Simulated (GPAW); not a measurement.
# Core-hole calculation of the Si K edge in diamond-type (Si)₁₋ₓ(Ge)ₓ at x = 0.875, part 2 of 3

What does the Si K edge look like in diamond-type (Si)₁₋ₓ(Ge)ₓ at x = 0.875?

GPAW 26.7.0; X-ray absorption from dipole matrix elements to empty bands, plane-wave PAW LDA.

So far. Step 3 (Ground state of the crystal): The mesh shows a gap of only 0.08 eV, so the system is treated as a metal and the core electron is put at the Fermi level (neutral cell).

### Step 5. Spectrum with XCH, Si atom 7

The holes are 8.0 Å apart. In GPAW the data set carries the hole's charge, so charge=0 means a charged cell and charge=-1 a neutral one. The excited electron is kept in the cell, where it fills the lowest empty states and screens the hole. After the field has converged, empty bands are computed with the density fixed and the dipole matrix elements are summed.

The absorber has 2 Ge at 2.41 Å and 2 Ge at 2.42 Å (tetrahedral).

The input, xas.py:

```python
import numpy as np
from ase import Atoms
from ase.parallel import parprint, paropen
from gpaw import GPAW, PW, FermiDirac, Mixer, MixerDif, setup_paths
from gpaw.test import gen
setup_paths.insert(0, '.')
gen('Si', name='fch1s', xcname='LDA', corehole=(1, 0, 1), write_xml=True)
from gpaw.mpi import world
world.barrier()

atoms = Atoms('Ge6SiGe7SiGe',
    cell=[[0, 5.629625, 5.629625],
     [5.629625, 0, 5.629625],
     [5.629625, 5.629625, 0]],
    scaled_positions=[[0.0008809, 0.0003607, 0.0010795],
     [0.1261568, 0.1260353, 0.1254926],
     [0.0002292, 0.9983659, 0.5004628],
     [0.1236348, 0.1272695, 0.6245889],
     [0.0004181, 0.5008243, 0.9982803],
     [0.1235715, 0.6238666, 0.1284044],
     [0.9978861, 0.4980287, 0.4989419],
     [0.1262041, 0.6203995, 0.6204402],
     [0.5011411, 0.9974876, 0.9999341],
     [0.6259773, 0.1222615, 0.1255067],
     [0.4998974, 0.0013339, 0.5004079],
     [0.6237771, 0.1306427, 0.6233955],
     [0.5001926, 0.4970674, 0.0004148],
     [0.6240525, 0.6208982, 0.129121],
     [0.4982181, 0.5012275, 0.499607],
     [0.6257656, 0.6232999, 0.6223344]],
    pbc=True)
atoms.calc = calc = GPAW(legacy_gpaw=True, mode=PW(400, force_complex_dtype=True), xc='LDA', setups={6: 'fch1s'},
    kpts={'size': (3, 3, 3), 'gamma': True}, occupations=FermiDirac(0.1),
    charge=-1, mixer=Mixer(0.1, 5, 50), maxiter=150,
    convergence={'density': 0.0001, 'eigenstates': 1e-6}, txt='scf.txt')
energy = atoms.get_potential_energy() + calc.get_reference_energy()
ef = calc.get_fermi_level()
out = dict(energy=energy, fermi=ef, forces=atoms.get_forces().tolist())
parprint(f'all-electron energy {energy:.4f} eV, Fermi level {ef:.4f} eV')
ev = np.array([[calc.get_eigenvalues(k, s) for k in range(len(calc.get_ibz_k_points()))] for s in range(calc.get_number_of_spins())])
out['homo'], out['lumo'], out['counts'] = ev[ev < ef].max(), ev[ev > ef].min(), sorted(set((ev < ef).sum((0, 2)).tolist()))
out['filled'] = (ev[:, 0] < ef).sum(1).tolist()

from ase.units import Ha
from gpaw.xas import dipole_matrix_elements
nb = int(calc.get_number_of_electrons() / 2) + 183
top, nb = nb, nb + 8 + nb // 12
nscf = calc.fixed_density(kpts={'size': (4, 4, 4), 'gamma': True}, nbands=nb,
    convergence={'bands': top, 'eigenstates': 5e-3}, maxiter=60, txt='nscf.txt')
cell = atoms.cell.array
ops = [cell.T @ U.T @ np.linalg.inv(cell.T) for U in nscf.wfs.kd.symmetry.op_scc]
E = np.arange(-6, 30, 0.1)
fwhm = np.interp(E, [4, 25], [0.9, 3.5])
Y, X, zero, highest = 0, 0, 1e9, 1e9
for spin in range(nscf.get_number_of_spins()):
    wfs = nscf.wfs
    mine = wfs.bd.get_slice()  # this rank's bands
    A = dipole_matrix_elements(wfs.setups[6])
    eps = np.zeros((wfs.kd.nibzkpts, nb))
    d = np.zeros((3, A.shape[1], wfs.kd.nibzkpts, nb), complex)
    for kpt in wfs.kpt_u:
        if kpt.s == spin and 6 in kpt.P_ani:
            eps[kpt.k, mine] = kpt.eps_n * Ha
            d[:, :, kpt.k, mine] = (kpt.weight * wfs.nspins / 2) ** 0.5 * np.inner(A, kpt.P_ani[6])
    world.sum(eps)
    world.sum(d)
    T = np.einsum('amkn,bmkn->abkn', d, d.conj()).real
    T = sum(np.einsum('ai,ijkn,bj->abkn', R, T, R) for R in ops) / len(ops)
    empty = eps > ef
    zero, highest = min(zero, eps[empty].min()), min(highest, eps[:, top - 1].min())
    lines = [(eps, T, empty)] if spin == 0 else lines + [(eps, T, empty)]
for eps, T, empty in lines:
    f = np.einsum('aakn->akn', T).reshape(3, -1)
    x = eps.ravel() - zero
    w = np.interp(x, E, fwhm) / 2.35482
    g = np.exp(-0.5 * ((E[:, None] - x) / w) ** 2) / (w * (2 * np.pi) ** 0.5)
    Y = Y + (f * empty.ravel()) @ g.T
    X = X + (f * ~empty.ravel()) @ g.T
out.update(E=E.round(2).tolist(), xas=Y.tolist(), xes=X.tolist(), zero=zero, valid=highest - zero, nk=len(eps), nb=nb)
for i in range(0, len(E), 10):
    parprint(f'{E[i]:7.2f}', *(f'{v:10.3e}' for v in Y[:, i]))
import json
with paropen('out.json', 'w') as f:
    json.dump(out, f)
```

Launch:

```bash
$ OMP_NUM_THREADS=1 mpirun -n 4 gpaw python xas.py
```

Numbers of over 12 decimals in the logs are rounded to 6 here.

The program printed:

```text
Input parameters:
  charge: -1
  convergence: {density: 0.0001,
                eigenstates: 1e-06}
  kpts: {gamma: True,
         size: (3, 3, 3)}
  maxiter: 150
  mixer: {backend: pulay,
          beta: 0.1,
          method: separate,
          nmaxold: 5,
          weight: 50}
  mode: {ecut: 400.0,
         force_complex_dtype: True,
         name: pw}
  occupations: {fixmagmom: False,
                name: fermi-dirac,
                width: 0.1}
  setups: {6: fch1s}

Initialize ...

[... PAW data sets ...]

Reference energy: -812113.282890  # eV

Spin-paired calculation

[... convergence settings ...]
Symmetries present (total): 1
  [... symmetry matrices ...]

27 k-points: 3 x 3 x 3 Monkhorst-Pack grid
14 k-points in the irreducible part of the Brillouin zone
       k-points in crystal coordinates                weights
   0:     0.00000000    0.00000000    0.00000000          1/27
   1:     0.00000000    0.00000000    0.33333333          2/27
   2:     0.00000000    0.33333333   -0.33333333          2/27
   3:     0.00000000    0.33333333    0.00000000          2/27
   4:     0.00000000    0.33333333    0.33333333          2/27
   5:     0.33333333   -0.33333333   -0.33333333          2/27
   6:     0.33333333   -0.33333333    0.00000000          2/27
   7:     0.33333333   -0.33333333    0.33333333          2/27
   8:     0.33333333    0.00000000   -0.33333333          2/27
   9:     0.33333333    0.00000000    0.00000000          2/27
          ...
  13:     0.33333333    0.33333333    0.33333333          2/27

Wave functions: Plane wave expansion
  Cutoff energy: 400.000 eV
  Number of coefficients (min, max): 6423, 6481
  Pulay-stress correction: 0.000000 eV/Ang^3 (de/decut=0.000000)
  Using FFTW library
  Wavefunction extrapolation:
    Improved wavefunction reuse through dual PAW basis

Occupation numbers: Fermi-Dirac:
  width: 0.1000  # eV

Eigensolver
   Davidson(niter=2)

Densities:
  Coarse grid: 40*40*40 grid
  Fine grid: 80*80*80 grid
  Total Charge: 0.000000

Density mixing:
  Method: separate
  Backend: pulay
  Linear mixing parameter: 0.1
  old densities: 5
  Width of damping distribution: 1.1
  Damping of long wavelength oscillations: 50

[... Hamiltonian set-up ...]
Number of atoms: 16
Number of atomic orbitals: 64
Number of bands in calculation: 43
Number of valence electrons: 65
Bands to converge: occupied

... initialized

Initializing position-dependent things.

Density initialized from atomic densities
Creating initial wave functions:
  43 bands from LCAO basis set

                          Si            Ge

                             Ge

                    Ge
                        Si
                      Ge
                Ge           Ge
             Ge   Ge       Ge  Ge
                  Ge

                    Ge

           Ge

       Ge

Atomic positions and initial magnetic moments

Positions:
   0 Ge     0.008108    0.011036    0.006990    ( 0.0000,  0.0000,  0.0000)
   1 Ge     1.416008    1.416692    1.419747    ( 0.0000,  0.0000,  0.0000)
   2 Ge     8.437844    2.818708    5.621716    ( 0.0000,  0.0000,  0.0000)
   3 Ge     4.232681    4.212219    1.412497    ( 0.0000,  0.0000,  0.0000)
   4 Ge     8.439397    5.622297    2.821807    ( 0.0000,  0.0000,  0.0000)
   5 Ge     4.235004    1.418530    4.207796    ( 0.0000,  0.0000,  0.0000)
   6 Si     5.612571    8.426580    8.421439    ( 0.0000,  0.0000,  0.0000)
[...]
13 Ge     4.222327    4.240084    7.008606    ( 0.0000,  0.0000,  0.0000)
  14 Si     5.634323    5.617381    5.626504    ( 0.0000,  0.0000,  0.0000)
  15 Ge     7.012454    7.026335    7.031770    ( 0.0000,  0.0000,  0.0000)

Unit cell:
           periodic     x           y           z      points  spacing
  1. axis:    yes    0.000000    5.629625    5.629625    40     0.1625
  2. axis:    yes    5.629625    0.000000    5.629625    40     0.1625
  3. axis:    yes    5.629625    5.629625    0.000000    40     0.1625

  Lengths:   7.961492   7.961492   7.961492
  Angles:   60.000000  60.000000  60.000000

Effective grid spacing dv^(1/3) = 0.1773

iter:   1   -99.192942
iter:   2   -96.015193   -1.71  -0.81
iter:   3   -94.392021   -1.64  -0.88
iter:   4   -94.177744   -2.08  -1.02
iter:   5   -93.989406   -2.48  -1.25
iter:   6   -93.989448   -3.66  -2.06
iter:   7   -93.981038c  -3.68  -2.03
iter:   8   -93.982975c  -3.74  -2.47
iter:   9   -93.979518c  -3.96  -2.46
iter:  10   -93.979231c  -5.58  -2.93
iter:  11   -93.979281c  -5.72  -3.25
iter:  12   -93.979232c  -5.89  -3.50
iter:  13   -93.979234c  -7.51c -3.49
iter:  14   -93.979242c  -6.90c -3.57
iter:  15   -93.979238c  -8.28c -3.68
iter:  16   -93.979219c  -7.18c -3.74
iter:  17   -93.979218c  -8.22c -4.19c

Converged after 17 iterations.

Dipole moment: (-24.101938, -25.227781, -24.804527) |e|*Ang

Energy contributions relative to reference atoms: (reference = -812113.282890)

Kinetic:       +214.199087
Potential:     -196.393075
External:        +0.000000
XC:            -111.696315
Entropy (-ST):   -0.074796
Local:           -0.051517
SIC:             +0.000000
--------------------------
Free energy:    -94.016617
Extrapolated:   -93.979218

Showing only first 2 kpts
 Kpt  Band  Eigenvalues  Occupancy
  0    30      5.51418    1.94996
  0    31      5.52756    1.94300
  0    32      5.54449    1.93284
  0    33      5.67354    1.77574

  1    30      5.06348    1.99943
  1    31      5.07744    1.99935
  1    32      5.63268    1.84514
[...]
Fermi level: 5.88045

No gap
No difference between direct/indirect transitions

Forces in eV/Ang:
  0 Ge    0.24124    0.00204    0.00007
  1 Ge   -0.03636    0.00896   -0.01261
  2 Ge    0.00409   -0.25236    0.01567
  3 Ge   -0.09385    0.06527   -0.07883
  4 Ge   -0.00038    0.01101   -0.25922
  5 Ge   -0.10987   -0.07289    0.08094
  6 Si   -0.01476    0.03156    0.03173
[...]
13 Ge    0.04167   -0.02238    0.02356
 14 Si   -0.25981    0.02403    0.00241
 15 Ge    0.09120   -0.11686   -0.13105
Scalar-relativistic atomic LDA calculation for Si (Silicon, Z=14)
Core hole in 1s state (1s occupation: 1.0)
450 radial gridpoints.
|------------------------------------------------|
|------------------------------------------------|
[... the atom generator's iteration count ...]

Energy contributions:
-------------------------
Kinetic:     +220.780583
XC:           -16.024777
Potential:   -425.439960
-------------------------
Total:       -220.684154

state      eigenvalue         ekin         rmax
-----------------------------------------------
1s^1.0 :   -70.908741    95.421565        0.072
2s^2.0 :    -6.456485    14.802915        0.434
2p^6.0 :    -4.992185    14.606350        0.356
3s^2.0 :    -0.832237     2.282916        1.576
3p^2.0 :    -0.531202     1.774628        1.742
-----------------------------------------------
(units: Bohr and Hartree)

Generating PAW setup
Kinetic energy of the core from tauc = 213.098295270902
Cutoffs:
rc(s)=2.000
rc(p)=2.000
rc(d)=2.000
rc(vbar)=1.800
rc(comp)=2.000
rc(nct)=2.000

Kinetic energy of the core states: 212.665494
Charge: 1.0
Core electrons: 9.0
Valence electrons: 4.0
Pseudo-core charge: 0.076274
Shape function alpha=2.500
Pseudo-electron charge 4.459138
state    eigenvalue         norm
--------------------------------
3s(2) :    -0.832237     1.189334
*s    :     0.167763
3p(2) :    -0.531202     1.002098
*p    :     0.468798
*d    :     0.000000
--------------------------------

Diagonalizing with gridspacing h=0.050

state   all-electron     PAW
-------------------------------
3s:      -0.832237    -0.832487
3p:      -0.531202    -0.531501
*d:                   -0.147046
*f:                   -0.019078
-------------------------------
all-electron energy -812207.2621 eV, Fermi level 5.8805 eV
[...]
27.00  4.430e-06  4.477e-06  4.478e-06
  28.00  3.991e-06  4.034e-06  4.035e-06
  29.00  3.455e-06  3.469e-06  3.474e-06
```

Elapsed: 5.4 min, on 4 MPI ranks of Arm Neoverse V2, shared host; peak memory 0.71 GiB.

The Si K spectrum, Si atom 7, excited-electron core hole (neutral cell) (energy from the lowest empty level; intensity scaled to a mean of 1 over the first 20 eV):

```csv
E (eV),isotropic,ε ∥ x,ε ∥ y
-2.0,0.00,0.00,0.00
-1.0,0.00,0.00,0.00
0.0,0.67,0.71,0.65
1.0,1.53,1.55,1.51
2.0,1.08,1.04,1.11
3.0,2.09,2.04,2.11
4.0,1.55,1.57,1.54
5.0,0.82,0.84,0.81
6.0,1.25,1.24,1.25
7.0,0.93,0.96,0.91
8.0,0.97,0.97,0.97
9.0,1.13,1.13,1.13
10.0,1.04,1.04,1.04
11.0,1.02,1.01,1.03
12.0,0.92,0.90,0.93
13.0,0.75,0.73,0.75
14.0,0.55,0.55,0.55
15.0,0.51,0.49,0.52
16.0,0.62,0.59,0.64
17.0,0.75,0.74,0.75
18.0,0.77,0.80,0.76
19.0,0.76,0.78,0.75
20.0,0.78,0.79,0.77
21.0,0.76,0.77,0.75
22.0,0.71,0.72,0.70
23.0,0.72,0.73,0.72
24.0,0.79,0.79,0.79
25.0,0.85,0.84,0.85
26.0,0.85,0.84,0.85
```

Main maxima below 24 eV (height): 0.7 eV (1.57), 3.2 eV (2.20), 6.3 eV (1.31), 8.8 eV (1.14) and 20.1 eV (0.78). A K edge sees empty p states on the absorber.

The total-energy difference is 1843.71 eV. One term is added: -14.86 eV, since the hole is spin-paired here and a spin-polarised one costs that much less in the free atom (computed apart). The photon energy is then 1828.85 eV. The tabulated edge of the element is 1839 eV. The functional leaves an error in such absolute values: in the free atom LDA prices this hole 7.8 eV below PBE (computed apart), and PBE is itself good to a few eV.

### Step 6. Reference energy of the cell

The absorbing element, whose data set is made anew, changes for the next run, so it gets a reference energy of its own.

The input, scf.py:

```python
import numpy as np
from ase import Atoms
from ase.parallel import parprint, paropen
from gpaw import GPAW, PW, FermiDirac, Mixer, MixerDif, setup_paths
from gpaw.test import gen
setup_paths.insert(0, '.')
gen('Ge', name='nch1s', xcname='LDA', corehole=(1, 0, 0), write_xml=True)
from gpaw.mpi import world
world.barrier()

atoms = Atoms('Ge6SiGe7SiGe',
    cell=[[0, 5.629625, 5.629625],
     [5.629625, 0, 5.629625],
     [5.629625, 5.629625, 0]],
    scaled_positions=[[0.0008809, 0.0003607, 0.0010795],
     [0.1261568, 0.1260353, 0.1254926],
     [0.0002292, 0.9983659, 0.5004628],
     [0.1236348, 0.1272695, 0.6245889],
     [0.0004181, 0.5008243, 0.9982803],
     [0.1235715, 0.6238666, 0.1284044],
     [0.9978861, 0.4980287, 0.4989419],
     [0.1262041, 0.6203995, 0.6204402],
     [0.5011411, 0.9974876, 0.9999341],
     [0.6259773, 0.1222615, 0.1255067],
     [0.4998974, 0.0013339, 0.5004079],
     [0.6237771, 0.1306427, 0.6233955],
     [0.5001926, 0.4970674, 0.0004148],
     [0.6240525, 0.6208982, 0.129121],
     [0.4982181, 0.5012275, 0.499607],
     [0.6257656, 0.6232999, 0.6223344]],
    pbc=True)
atoms.calc = calc = GPAW(legacy_gpaw=True, mode=PW(400, force_complex_dtype=True), xc='LDA', setups={0: 'nch1s'},
    kpts={'size': (3, 3, 3), 'gamma': True}, occupations=FermiDirac(0.1),
    charge=0, mixer=Mixer(0.1, 5, 50), maxiter=150,
    convergence={'density': 0.0001, 'eigenstates': 1e-6}, txt='scf.txt')
energy = atoms.get_potential_energy() + calc.get_reference_energy()
ef = calc.get_fermi_level()
out = dict(energy=energy, fermi=ef, forces=atoms.get_forces().tolist())
parprint(f'all-electron energy {energy:.4f} eV, Fermi level {ef:.4f} eV')
ev = np.array([[calc.get_eigenvalues(k, s) for k in range(len(calc.get_ibz_k_points()))] for s in range(calc.get_number_of_spins())])
out['homo'], out['lumo'], out['counts'] = ev[ev < ef].max(), ev[ev > ef].min(), sorted(set((ev < ef).sum((0, 2)).tolist()))
out['filled'] = (ev[:, 0] < ef).sum(1).tolist()
import json
with paropen('out.json', 'w') as f:
    json.dump(out, f)
```

Launch:

```bash
$ OMP_NUM_THREADS=1 mpirun -n 4 gpaw python scf.py
```

The program printed:

```text
Input parameters:
  convergence: {density: 0.0001,
                eigenstates: 1e-06}
  kpts: {gamma: True,
         size: (3, 3, 3)}
  maxiter: 150
  mixer: {backend: pulay,
          beta: 0.1,
          method: separate,
          nmaxold: 5,
          weight: 50}
  mode: {ecut: 400.0,
         force_complex_dtype: True,
         name: pw}
  occupations: {fixmagmom: False,
                name: fermi-dirac,
[...]
4s(2) :    -0.438785     1.111852
*s    :     0.561215
4p(2) :    -0.148734     1.010717
*p    :     0.851266
*d    :     0.000000
--------------------------------

Diagonalizing with gridspacing h=0.050

state   all-electron     PAW
-------------------------------
4s:      -0.438785    -0.439067
4p:      -0.148734    -0.148919
*d:                    0.033272
*f:                    0.068661
-------------------------------
all-electron energy -814050.9700 eV, Fermi level 5.6624 eV
[key lines of the parts left out:]
Converged after 15 iterations.
Dipole moment: (-24.147669, -25.080038, -24.657165) |e|*Ang
Free energy:    -84.116493
Fermi level: 5.66243
```

Elapsed: 32 s, on 4 MPI ranks; peak memory 0.31 GiB; 2.1 min of CPU time.

Reference energy: -814050.970 eV with the cores included.

[end of part 2 of 3]

[Banner, clock and machine lines of the logs are left out without a mark of their own.]

[Logs are printed without paths, hosts, clocks, repeated set-up lines and the standing remarks that a program may print on its own settings, such as how far it seeks lower states.]

[Hosts, paths, dates, database ids (printed as entryN), source tags and the programs' standing remarks are cut or masked in the printed files.]

[Lists of maxima count a maximum above −3 eV only where it reaches 4 % of the highest in the window and stands out from its surroundings by 2 % of it (1.5 % where it reaches 55 %); shoulders and weaker maxima are passed over, and of the rest the first, up to two pre-edge ones and the few strongest are named.]
